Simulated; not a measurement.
## TaC/AlN/NbN: conductance against the thickness of the layer

How fast does the current through TaC/AlN/NbN fall with each added layer? The lower electrode is TaC rock salt(001), the upper one NbN rock salt(001); the barrier is AlN zinc blende(001) (Al and Al faces). In the first transport cell, after relaxation, the nearest pair of electrode and barrier is C–Al at 2.80 Å, at a slant, at the lower face and N–Al at 3.28 Å, at a slant, at the upper one. All share a net of side 3.168 Å, which strains the lower electrode by +0.0 %, the upper one by +1.4 % and the barrier by +1.8 %, against typed lattice constants near PBE's. The first steps treat the bulk electrodes alone.

Main program and level: unnamed code; PBE DFT, plane waves, PAW files, in the first sound run; inputs show where later runs differ.

## Step 1: Starting point

The structure is cubic, space group Fm-3m (No. 225). The conventional cell has a = 4.480 Å, b = 4.480 Å, c = 4.480 Å, α = 90.00°, β = 90.00°, γ = 90.00°. C has 6 Ta at 2.24 Å nearest. Nearest to Ta lie 6 C at 2.24 Å. Farther neighbours are not listed.

## Step 2: The strained electrode, electrode TaC rock salt(001)

The electrode is held to the junction's net and relaxed along the normal; its spacing is used for the ideal lead layers.

Contents of input.yaml:

```yaml
crystal:
  lattice:
    - [3.168, 0.0, 0.0]
    - [0.0, 3.168, 0.0]
    - [0.0, 0.0, 4.4798400041]
  atoms:
    - { symbol: C, position: [0.0, 0.0, 0.0] }
    - { symbol: Ta, position: [0.5, 0.5, 0.0] }
    - { symbol: C, position: [0.5, 0.5, 0.5] }
    - { symbol: Ta, position: [0.0, 0.0, 0.5] }
kpoints:
  mp_grid: { grid: [10, 10, 7] }
scf:
  occupations: { method: fermi_dirac, width: 0.1 }
  max_iter: 150
hamiltonian:
  xc: pbe
relax:
  f_tol: 0.01
  max_steps: 40
  cell: { fix: [a, b, angles] }
```

Launch:

```console
dft run input.yaml --threads 4 --pin off --max-ram 12288MiB --backend cpu --events-out ev --progress --plain --runs-dir out
```

Planned after this: the strained electrode, electrode NbN rock salt(001); relaxation; transmission over a wide range of energy; conductance on a fine mesh, atomic planes in the barrier 5, gap between the electrodes 9.6 Å; conductance, atomic planes in the barrier 7, gap between the electrodes 11.76 Å; conductance, 57 atoms; conductance on a fine mesh, 59 atoms; conductance on a fine mesh, 61 atoms; conductance on a fine mesh, 63 atoms; conductance, 67 atoms; conductance, 69 atoms; fit against thickness. Settings of the main run: atomic planes in the barrier 9, cutoff 420 eV, 8×8×1 k-mesh, Fermi-Dirac occupations, smearing width 0.1 eV, left electrode TaC rock salt(001), right electrode NbN rock salt(001), barrier AlN zinc blende(001), barrier faces Al and Al faces, net side 3.168 Å, left strain 0.0001, right strain 0.0136, barrier strain 0.0182, gap between the electrodes 13.92 Å, lead length (24.63, 24.19) Å, alignment non-magnetic, PAW set soft 2.

Q: Predict the decay constant β.

A fit of ln G against d gives β = 0.67 Å⁻¹, and step by step the slopes are 0.61 and 0.72 Å⁻¹. They agree within a fifth, so G falls as one exponential, by a factor of ten every 3.4 Å. At the Fermi level the layers of the barrier in the wide-window run (9 planes) hold from 0.0059 to 0.62 states an eV and atom. A semilocal functional narrows gaps, which tends to make the decay too slow.

- 1/G at 9.6 Å gap: 0.0165 Ω um²
- 1/G at 13.9 Å gap: 0.295 Ω um²
- decay constant β: 0.67 Å⁻¹

The program's largest error estimate on these conductances is 60 %, from the mesh across the current, in the run that gave 3.4e12 S/m². No spin-orbit coupling, phonons, disorder or image charges enter; the interfaces are ordered, one cell wide and lattice-matched by strain. Semilocal gaps are too small, which can bring a band edge of the barrier nearer to the Fermi level than it is.

Measured cost of this study's runs, whether or not they are used above (PBE, cutoff 420 eV), all on 4 threads of Arm Neoverse V1, shared host:

| run | formula | atoms | k-mesh | wall time |
| --- | --- | --- | --- | --- |
| cell relaxation | TaC | 4 | 10×10×7 | 4.1 s |
| cell relaxation | NbN | 4 | 10×10×7 | 6 s |
| relaxation of atoms | Ta4Nb4Al5C4N8 | 25 | 8×8×1 | 4.2 min |
| SCF, transmission and DOS | Ta12Nb12Al5C12N16 | 57 | 8×8×1 | 14 min |
| SCF and transmission | Ta12Nb12Al3C12N14 | 53 | 8×8×1 | 16 min |
| SCF and transmission | Ta12Nb12Al4C12N15 | 55 | 8×8×1 | 19 min |
| SCF and transmission | Ta12Nb12Al5C12N16 | 57 | 8×8×1 | 18 min |

[Logs are printed without paths, hosts, clocks, repeated set-up lines and the standing remarks that a program may print on its own settings, such as how far it seeks lower states.]

[Hosts, paths, dates, database ids (printed as entryN), source tags and the programs' standing remarks are cut or masked in the printed files.]
